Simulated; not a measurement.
# Scatterers in a linear Pt chain

Which defect blocks the current most, and in which spin?

Calculated with an electronic-structure code; DFT PBE, plane waves, PAW; relaxation of a chain's period, in the first sound run; inputs show where later runs differ.

### Step 1. Set-up

The cell holds 1 atom: 1 Pt. Cell: a = 7.500 Å, b = 7.500 Å, c = 2.530 Å, α = 90.0°, β = 90.0°, γ = 90.0°. Vacuum lies along a and b. The structure's axis is c.

Coordinates:

```cif
data_structure
_symmetry_space_group_name_H-M 'P 1'
_symmetry_Int_Tables_number 1
_cell_length_a 7.5000
_cell_length_b 7.5000
_cell_length_c 2.5296
_cell_angle_alpha 90.000
_cell_angle_beta 90.000
_cell_angle_gamma 90.000
_cell_volume 142.29
loop_
_atom_site_label
_atom_site_type_symbol
_atom_site_fract_x
_atom_site_fract_y
_atom_site_fract_z
_atom_site_occupancy
Pt1 Pt 0.50000 0.50000 0.00000 1
```

### Step 2. Relaxing the period

Band widths follow the bond lengths, so the chain is relaxed first. The atoms and the third cell vector are free; the box across stays fixed as vacuum. Moments are seeded so that a magnetic state can form if it lies lower. A Fermi-Dirac smearing is set since the result may be a metal. The pressure printed is a third of the stress's trace over the whole box, vacuum included; only the stress along the axis is relaxed.

Input file input.yaml:

```yaml
crystal:
  lattice:
    - [7.5, 0.0, 0.0]
    - [0.0, 7.5, 0.0]
    - [0.0, 0.0, 2.5296]
  atoms:
    - { symbol: Pt, position: [0.5, 0.5, 0.0], spin: 0.6 }
magnetization:
  spin_polarized: true
kpoints:
  mp_grid: { grid: [1, 1, 32] }
scf:
  occupations: { method: fermi_dirac, width: 0.05 }
hamiltonian:
  xc: pbe
relax:
  cell: { fix: [a, b, alpha, beta, gamma] }
  max_steps: 60
```

The run is started by

```console
dft run input.yaml --threads 4 --pin off --max-ram 8192MiB --backend cpu --events-out ev --progress --plain --runs-dir out
```

Numbers of over 12 decimals in the logs are rounded to 6 here.

Log:

```text
Engine: dft, x86_64-unknown-linux-gnu
Pseudopotentials: kind: paw
Pseudopotential: Pt, paw, valence charge 18, recommended cutoff 420 eV (normal), Pt.paw
Functional definition: PBE
  parameter kappa = 0.804
  parameter beta = 0.066725
  exchange = pbe_x(kappa = kappa, mu = beta*pi^2/3)
  correlation = pbe_c(beta = beta)
Crystal: 1 atoms, lattice volume = 142.290 Å³
Basis set: ecut = 420 eV, 2777 PW (Γ), exchange–correlation on 108×108×36 points (8 copies of the dense FFT grid, shifted against one another)
Bands: 14, of which v1, the nominal top of the filled ones, is band 9 counted from 1 (8 counted from 0)
Symmetry: 16 space group operations
Space group: P4/mmm (ITA 123), of the structure as read, at distance tolerance 5.2e-5 Å
Magnetic group: BNS 123.339 (UNI 999), of the structure as read, at distance tolerance 5.2e-5 Å
k-points: 17 of 32
Non-local potential: Pt, projectors of the file, l = 0: 3, l = 1: 2, l = 2: 2, l = 3: 1
PAW form: soft (Blöchl's): semilocal exchange-correlation on the pseudo side does not see the compensation charge
PAW one-centre angular grid: Pt, 590 points (default); XC on 64 Gauss nodes
Initial density: superposition of atomic densities (neutral atoms: chi_scale 0, normalization atom)
Starting moments: Σ|m| = 0.6 μB on 1 of 1 site
Initial wavefunctions: pseudopotential atomic-orbital guess
Functional: x = pbe(κ = 0.804, μ = 0.219515), c = pbe(β = 0.066725)
iter 1 solved again at ethr=2.84e-3 eV; its pass at ethr=3.10e-3 eV (dr2=5.10e-1 eV) is discarded
SCF iter   1: F=—  HF=-12520.005917 eV  |F-HF|=—  |Δ(HF+E_count)|=         —  Δρ=1.17e-2 (↑1.13e-2 ↓1.17e-2)  dr2=5.11e-1  dr2_m=6.74e-3  M=0.564 μB ∫|m|=0.564 μB  β_m=0.30  ethr=2.84e-3  ⟨swp⟩=1.0  Hψ=3062  notcnv=0
Mixer restart at iter 1: flushing history
preconditioner: auto → LDOS  [metal: Δε(μ)=0.104 eV  Ē_g=7.377 eV  σ=0.050 eV  W_gap=0.46  n_scr=20 (ndim 8)  ℏωp=9.8 eV  f_vac=0.709  D(μ)=3.51/eV (n_scr^D=20)]
spin=Collinear: LDOS preconditioning applied to the charge; magnetization (m = ρ↑ − ρ↓) channel mixes plain (no charge-response kernel on spin).
SCF iter   2: F=—  HF=-12520.052017 eV  |F-HF|=—  |Δ(HF+E_count)|=   4.61e-2  Δρ=7.44e-3 (↑6.92e-3 ↓7.44e-3)  dr2=1.62e-1  dr2_m=4.71e-3  M=0.541 μB ∫|m|=0.542 μB  β_m=0.50  ethr=2.84e-3  ⟨swp⟩=2.1  Hψ=628  notcnv=0
SCF iter   3: F=—  HF=-12520.189926 eV  |F-HF|=—  |Δ(HF+E_count)|=         —  Δρ=5.05e-3 (↑4.55e-3 ↓5.05e-3)  dr2=8.17e-3  dr2_m=2.39e-2  M=0.285 μB ∫|m|=0.285 μB  β_m=0.50  ethr=9.01e-4  ⟨swp⟩=2.2  Hψ=970  notcnv=0
Mixer restart at iter 3: flushing history
SCF iter   4: F=—  HF=-12520.203514 eV  |F-HF|=—  |Δ(HF+E_count)|=   1.36e-2  Δρ=3.54e-3 (↑3.54e-3 ↓3.32e-3)  dr2=2.19e-3  dr2_m=1.35e-2  M=0.219 μB ∫|m|=0.219 μB  β_m=0.70  ethr=4.54e-5  ⟨swp⟩=2.8  Hψ=936  notcnv=0  defer=7
SCF iter   5: F=—  HF=-12520.213314 eV  |F-HF|=—  |Δ(HF+E_count)|=   9.80e-3  Δρ=1.09e-3 (↑6.78e-4 ↓1.09e-3)  dr2=6.82e-4  dr2_m=8.23e-4  M=0.088 μB ∫|m|=0.088 μB  β_m=0.75  ethr=1.22e-5  ⟨swp⟩=2.0  Hψ=943  notcnv=0  defer=8
SCF iter   6: F=—  HF=-12520.213350 eV  |F-HF|=—  |Δ(HF+E_count)|=   3.67e-5  Δρ=5.56e-4 (↑3.57e-4 ↓5.56e-4)  dr2=3.39e-5  dr2_m=2.53e-4  M=0.048 μB ∫|m|=0.048 μB  β_m=0.88  ethr=3.79e-6  ⟨swp⟩=2.1  Hψ=830  notcnv=0  defer=10
SCF iter   7: F=—  HF=-12520.213654 eV  |F-HF|=—  |Δ(HF+E_count)|=   3.04e-4  Δρ=1.55e-4 (↑1.05e-4 ↓1.55e-4)  dr2=1.95e-5  dr2_m=1.59e-5  M=0.012 μB ∫|m|=0.012 μB  β_m=0.87  ethr=1.89e-7  ⟨swp⟩=2.0  Hψ=865  notcnv=0  defer=10
SCF iter   8: F=—  HF=-12520.213621 eV  |F-HF|=—  |Δ(HF+E_count)|=   3.32e-5  Δρ=3.61e-5 (↑2.57e-5 ↓3.61e-5)  dr2=1.06e-6  dr2_m=8.58e-7  M=0.003 μB ∫|m|=0.003 μB  β_m=0.94  ethr=1.08e-7  ⟨swp⟩=2.0  Hψ=695  notcnv=0  defer=10
SCF iter   9: F=—  HF=-12520.213625 eV  |F-HF|=—  |Δ(HF+E_count)|=   4.54e-6  Δρ=1.50e-5 (↑7.51e-6 ↓1.50e-5)  dr2=1.43e-7  dr2_m=9.75e-8  M=0.001 μB ∫|m|=0.001 μB  β_m=0.91  ethr=5.86e-9  ⟨swp⟩=2.0  Hψ=752  notcnv=0  defer=10
SCF iter  10: F=—  HF=-12520.213626 eV  |F-HF|=—  |Δ(HF+E_count)|=   1.77e-7  Δρ=3.03e-6 (↑3.03e-6 ↓2.19e-6)  dr2=3.77e-9  dr2_m=6.88e-9  M=0.000 μB ∫|m|=0.000 μB  β_m=0.96  ethr=7.96e-10  ⟨swp⟩=2.1  Hψ=749  notcnv=0  defer=10
SCF iter  11: F=—  HF=-12520.213626 eV  |F-HF|=—  |Δ(HF+E_count)|=   1.21e-8  Δρ=4.00e-7 (↑4.00e-7 ↓3.68e-7)  dr2=2.03e-10  dr2_m=1.71e-10  M=0.000 μB ∫|m|=0.000 μB  β_m=0.98  ethr=2.10e-11  ⟨swp⟩=2.0  Hψ=788  notcnv=0  defer=10
SCF iter  12: F=-12520.213626 eV  HF=-12520.213626 eV  |F-HF|=3.64e-12  |Δ(HF+E_count)|=  2.18e-10  Δρ=9.67e-8 (↑5.88e-8 ↓9.67e-8)  dr2=7.41e-12  dr2_m=4.02e-12  M=-0.000 μB ∫|m|=0.000 μB  ethr=1.13e-12  ⟨swp⟩=1.0  Hψ=1378  notcnv=0
WARN: the starting moments were not kept: the SCF closed with an absolute magnetisation of 2.9e-6 μB, where they sum to 0.6 μB in size (1 site). That is at most 0.1 of that sum. Measured as dr2_m measures the in/out step, that magnetisation stands 3.3e-12 eV from none, at or under the dr2_threshold of 1.0e-7 eV: it is no larger than a step whose dr2_m would equal this threshold. The system may hold no moment; this SC [...]
SCF 1 converged in 12 iterations: F = -12520.213626 eV  dr2 = 7.41e-12
  greatest PAW one-centre occupation: 1.000 electrons in one spin orbital (limit 2), on the Pt atom at site 0 (counted from 0), in its partial waves of l = 0
relax step   1: F+E_penalty+E_count = -12520.21362560 eV  Δ(F+E_penalty+E_count) = +0.000e0 eV  max|allowed force component| = 0.000e0 eV/Å  Δτ_max = 0.0000 Å  P = -1.938 GPa  Ω = 142.290 Å³  fix = [a, b, alpha, beta, gamma]  reactions: a -0.103, b -0.103 GPa  (12 SCF iters, dr2 threshold 1.00e-7 eV, accepted)
Crystal: 1 atoms, lattice volume = 135.353 Å³
Basis set: ecut = 420 eV, 2625 PW (Γ), exchange–correlation on 108×108×36 points (8 copies of the dense FFT grid, shifted against one another)
Initial density: handed on by an earlier stage of this run
Starting moments: Σ|m| = 0.6 μB on 1 of 1 site; this step starts from the density that it was given
Initial wavefunctions: those handed on with the density
iter 1 solved again at ethr=2.70e-5 eV; its pass at ethr=3.10e-3 eV (dr2=4.86e-3 eV) is discarded
SCF iter   1: F=—  HF=-12520.399094 eV  |F-HF|=—  |Δ(HF+E_count)|=         —  Δρ=1.53e-3 (↑1.53e-3 ↓1.12e-3)  dr2=4.72e-3  dr2_m=1.10e-4  M=0.021 μB ∫|m|=0.021 μB  β_m=0.65  ethr=2.70e-5  ⟨swp⟩=1.6  Hψ=3393  notcnv=0
preconditioner: auto → LDOS  [metal: Δε(μ)=0.053 eV  Ē_g=7.984 eV  σ=0.050 eV  W_gap=0.24  n_scr=8 (ndim 8)  ℏωp=10.1 eV  f_vac=0.710  D(μ)=1.68/eV (n_scr^D=8)]
[...]
iter 6 did not close the SCF: its close was put off for a magnetic moment that had not settled (scf_convergence_deferred on its scf_iter line)
SCF iter   6: F=-12520.409228 eV  HF=-12520.409228 eV  |F-HF|=6.67e-9  |Δ(HF+E_count)|=   4.05e-8  Δρ=1.72e-6 (↑1.72e-6 ↓1.29e-6)  dr2=1.02e-9  dr2_m=2.29e-9  M=0.000 μB ∫|m|=0.000 μB  β_m=0.90  ethr=5.56e-10  ⟨swp⟩=2.1  Hψ=1583  notcnv=0
iter 7 did not close the SCF: its close was put off for a magnetic moment that had not settled (scf_convergence_deferred on its scf_iter line)
SCF iter   7: F=-12520.409228 eV  HF=-12520.409228 eV  |F-HF|=3.27e-11  |Δ(HF+E_count)|=   8.08e-9  Δρ=1.98e-7 (↑1.69e-7 ↓1.98e-7)  dr2=2.00e-11  dr2_m=2.87e-11  M=0.000 μB ∫|m|=0.000 μB  β_m=0.95  ethr=5.65e-12  ⟨swp⟩=1.0  Hψ=1411  notcnv=0
SCF iter   8: F=-12520.409228 eV  HF=-12520.409228 eV  |F-HF|=5.46e-12  |Δ(HF+E_count)|=  5.46e-11  Δρ=3.96e-8 (↑3.96e-8 ↓1.89e-8)  dr2=1.30e-12  dr2_m=6.58e-13  M=0.000 μB ∫|m|=0.000 μB  ethr=1.00e-12  ⟨swp⟩=1.0  Hψ=1108  notcnv=0
the starting moments were not kept: the SCF closed with an absolute magnetisation of 1.3e-6 μB, where they sum to 0.6 μB in size (1 site). That is at most 0.1 of that sum. Measured as dr2_m measures the in/out step, that magnetisation stands 7.5e-13 eV from none, at or under the dr2_threshold of 1.0e-7 eV: it is no larger than a step whose dr2_m would equal this threshold.
SCF 3 converged in 8 iterations: F = -12520.409228 eV  dr2 = 1.30e-12
relax step   3: F+E_penalty+E_count = -12520.40922775 eV  Δ(F+E_penalty+E_count) = -1.225e-2 eV  max|allowed force component| = 0.000e0 eV/Å  Δτ_max = 0.0000 Å  P = +0.614 GPa  Ω = 130.138 Å³  energy of the carried Pulay correction = +1.420e-3 eV  fix = [a, b, alpha, beta, gamma]  reactions: a -0.103, b -0.103 GPa  (8 SCF iters, dr2 threshold 1.00e-7 eV, accepted)
[...]
relax step   4: F+E_penalty+E_count = -12520.42194182 eV  Δ(F+E_penalty+E_count) = -1.271e-2 eV  max|allowed force component| = 0.000e0 eV/Å  Δτ_max = 0.0000 Å  P = -0.081 GPa  Ω = 132.273 Å³  energy of the carried Pulay correction = +1.169e-3 eV  fix = [a, b, alpha, beta, gamma]  reactions: a -0.104, b -0.104 GPa  (7 SCF iters, dr2 threshold 1.00e-7 eV, accepted)
Basis set: ecut = 420 eV, 2583 PW (Γ), exchange–correlation on 108×108×32 points (8 copies of the dense FFT grid, shifted against one another)
Initial wavefunctions: pseudopotential atomic-orbital guess (no wavefunctions were taken with the density)
iter 1 solved again at ethr=3.65e-7 eV; its pass at ethr=3.10e-3 eV (dr2=6.57e-5 eV) is discarded
SCF iter   1: F=—  HF=-12520.420654 eV  |F-HF|=—  |Δ(HF+E_count)|=         —  Δρ=7.94e-5 (↑7.94e-5 ↓7.94e-5)  dr2=6.37e-6  dr2_m=1.63e-11  M=-0.000 μB ∫|m|=0.000 μB  β_m=0.65  ethr=3.65e-7  ⟨swp⟩=3.2  Hψ=3826  notcnv=0
preconditioner: auto → LDOS  [metal: Δε(μ)=0.084 eV  Ē_g=8.251 eV  σ=0.050 eV  W_gap=0.37  n_scr=8 (ndim 8)  ℏωp=10.2 eV  f_vac=0.711  D(μ)=1.55/eV (n_scr^D=8)]
spin=Collinear: LDOS preconditioning applied to the charge; magnetization (m = ρ↑ − ρ↓) channel mixes plain (no charge-response kernel on spin).
SCF iter   2: F=—  HF=-12520.420658 eV  |F-HF|=—  |Δ(HF+E_count)|=   4.40e-6  Δρ=2.55e-5 (↑2.55e-5 ↓2.55e-5)  dr2=4.89e-7  dr2_m=3.79e-12  M=-0.000 μB ∫|m|=0.000 μB  β_m=0.57  ethr=3.54e-8  ⟨swp⟩=2.2  Hψ=774  notcnv=0
SCF iter   3: F=—  HF=-12520.420659 eV  |F-HF|=—  |Δ(HF+E_count)|=   6.06e-7  Δρ=6.44e-6 (↑6.44e-6 ↓6.43e-6)  dr2=4.00e-8  dr2_m=9.79e-13  M=-0.000 μB ∫|m|=0.000 μB  β_m=0.73  ethr=2.72e-9  ⟨swp⟩=2.3  Hψ=690  notcnv=0
SCF iter   4: F=—  HF=-12520.420659 eV  |F-HF|=—  |Δ(HF+E_count)|=   1.24e-7  Δρ=9.43e-7 (↑9.42e-7 ↓9.43e-7)  dr2=2.40e-9  dr2_m=1.09e-13  M=-0.000 μB ∫|m|=0.000 μB  β_m=0.69  ethr=2.22e-10  ⟨swp⟩=2.1  Hψ=660  notcnv=0
SCF iter   5: F=—  HF=-12520.420659 eV  |F-HF|=—  |Δ(HF+E_count)|=   5.66e-9  Δρ=2.47e-7 (↑2.41e-7 ↓2.47e-7)  dr2=1.65e-10  dr2_m=3.23e-14  M=-0.000 μB ∫|m|=0.000 μB  β_m=0.67  ethr=1.33e-11  ⟨swp⟩=2.6  Hψ=794  notcnv=0
SCF iter   6: F=—  HF=-12520.420659 eV  |F-HF|=—  |Δ(HF+E_count)|=   4.86e-8  Δρ=2.98e-8 (↑2.86e-8 ↓2.98e-8)  dr2=9.66e-13  dr2_m=3.88e-15  M=-0.000 μB ∫|m|=0.000 μB  β_m=0.72  ethr=1.00e-12  ⟨swp⟩=2.3  Hψ=754  notcnv=0
SCF iter   7: F=-12520.420659 eV  HF=-12520.420659 eV  |F-HF|=1.09e-11  |Δ(HF+E_count)|=  1.46e-11  Δρ=6.71e-9 (↑6.71e-9 ↓6.24e-9)  dr2=9.52e-14  dr2_m=4.29e-16  M=-0.000 μB ∫|m|=0.000 μB  ethr=1.00e-12  ⟨swp⟩=3.8  Hψ=1762  notcnv=0
the starting moments were not kept: the SCF closed with an absolute magnetisation of 3.3e-8 μB, where they sum to 0.6 μB in size (1 site). That is at most 0.1 of that sum. Measured as dr2_m measures the in/out step, that magnetisation stands 5.0e-16 eV from none, at or under the dr2_threshold of 1.0e-11 eV: it is no larger than a step whose dr2_m would equal this threshold.
SCF 5 converged in 7 iterations: F = -12520.420659 eV  dr2 = 9.52e-14
relax step   5: F+E_penalty+E_count = -12520.42065865 eV  Δ(F+E_penalty+E_count) = +1.283e-3 eV  max|allowed force component| = 0.000e0 eV/Å  Δτ_max = 0.0000 Å  P = -0.081 GPa  Ω = 132.273 Å³  fix = [a, b, alpha, beta, gamma]  reactions: a -0.102, b -0.102 GPa  stress off target by 3.75e-2 GPa on what of the cell is left free  SCF on the basis re-selected at this cell (its energy is not comparable with the rows above)  (7 SCF iters)
basis re-selected at this cell: Δ(F+E_penalty+E_count) = +1.283e-3 eV, ΔP = +0.001 GPa vs the last step (what re-selecting the basis moved, of the pressure what is left beyond the Pulay correction that the steps carried, after the strain that the cell walked since its last selection, with what the two solves' SCF thresholds leave and, on support functions, any second-order correction that the steps lacked; it is no measure of the basis error at this ecutwfc). The dense FFT grid was sized anew with the basis: this SCF ran on 54×54×16 points, the steps before it on 54×54×18, so part of this shift can come from that change (see relax.cell in the input reference). [rest of the remark cut]
SCF converged after 7 iterations
Magnetization: -0.0000 μB (9.0000 up, 9.0000 down)
Absolute magnetization: 0.0000 μB (∫|ρ↑−ρ↓|, with the PAW one-centre terms)
Spin contamination: 0.0000 ħ² per cell (⟨S²⟩ above its minimum at these occupations)
Per-site moments (μB) at R_I (Å): [(-2.3251308083270522e-8, 0.970000)]
Free energy (F): -12520.420659 eV
Harris-Foulkes:  -12520.420659 eV  (|F-HF|=1.09e-11)
Internal energy: -12520.408357 eV  (E = F + TS)
E sigma→0 (E₀):  -12520.414508 eV
Entropy (-TS):   -0.012301 eV (-12.301 meV/atom)
Fermi energy:    -2.799117 eV
--- Per-component energies (eV) ---
  E_band       = -575.901413
  E_kinetic    = 636.562105
  E_local      = -5406.788337  (includes V_loc(G=0)·N_el)
  E_nonlocal   = 201.842072
  E_hartree    = 2291.274946
  E_xc         = -259.005856
  E_vxc        = -298.766165  (∫ρ·V_xc dr)
  E_paw        = -9455.307256  (= ΣΔE_a)
  E_vpaw       = -291.301164  (= ΣTr[D̂ρ^β])
  E_aug_tail   = 0.000199  (compensation charges beyond the density's cutoff)
  E_ewald      = -528.986229
  E_smearing   = -0.012301  (= −TS)
  E_closure    = 0.000000  (closes the sum)
  Σ components = -12520.420659   (vs F -12520.420659, Δ=0.00e0)
--- Forces (eV/Å), atoms counted from 1 ---
  atom   1  Pt     0.00000000    -0.00000000     0.00000000
  max |Σ_I F_I| component: 1.26e-28 eV/Å
--- Stress (GPa, compression-positive) ---
       -0.102381       0.000000       0.000000
        0.000000      -0.102381       0.000000
        0.000000       0.000000      -0.037548
  P = ⅓ Tr σ = -0.0808 GPa (-0.808 kbar)
--- Relaxed structure (4 steps of the walk, 4 accepted, 1 SCFs on fresh bases) ---
  F+E_penalty+E_count = -12520.42065865 eV   max|allowed force component| = 0.000e0 eV/Å   (the final SCF, on the basis selected at the relaxed cell)
  cell:  # Å, volume = 132.2728 Å³
    - [7.5, 0.0, 0.0]
    - [0.0, 7.5, 0.0]
    - [0.0, 0.0, 2.351516]
  atoms:
    - { symbol: Pt, position: [0.5, 0.5, 0.0] }
```

The job ended after 3.1 s (4 threads of AMD EPYC 9R45, shared host; peak memory 0.48 GiB).

Relaxation path:

| step | energy less that of the first step (eV) | largest force component (eV/Å) | pressure (GPa) | volume (Å³) |
| --- | --- | --- | --- | --- |
| 1 | 0.0000 | 0.0000 | -1.94 | 142.29 |
| 2 | -0.1833 | 0.0000 | -0.87 | 135.35 |
| 3 | -0.1956 | 0.0000 | 0.61 | 130.14 |
| 4 | -0.2083 | 0.0000 | -0.08 | 132.27 |
| 5* | -0.2070 | 0.0000 | -0.08 | 132.27 |

Relaxation steps marked * repeat the geometry before them on a plane-wave basis chosen anew for their cell, so energy and pressure can jump there.

| cell as run | before | after | change |
| --- | --- | --- | --- |
| c (Å) | 2.530 | 2.352 | -7.0 % |

Final coordinates:

```xyz
1
Lattice="7.5000 0.0000 0.0000 0.0000 7.5000 0.0000 0.0000 0.0000 2.3515" Properties=species:S:1:pos:R:3
Pt    3.7500    3.7500    0.0000
```

Numbers from this step:

```yaml
energy_at_zero_smearing: -12520.4145 eV
cell_length_along_the_wire: 2.352 Å
```

The cell's length comes to 2.352 Å with no moment.

(Continued in part 2 of 6.)

[Logs are printed without paths, hosts, clocks, repeated set-up lines and the standing remarks that a program may print on its own settings, such as how far it seeks lower states.]

[Hosts, paths, dates, database ids (printed as entryN), source tags and the programs' standing remarks are cut or masked in the printed files.]
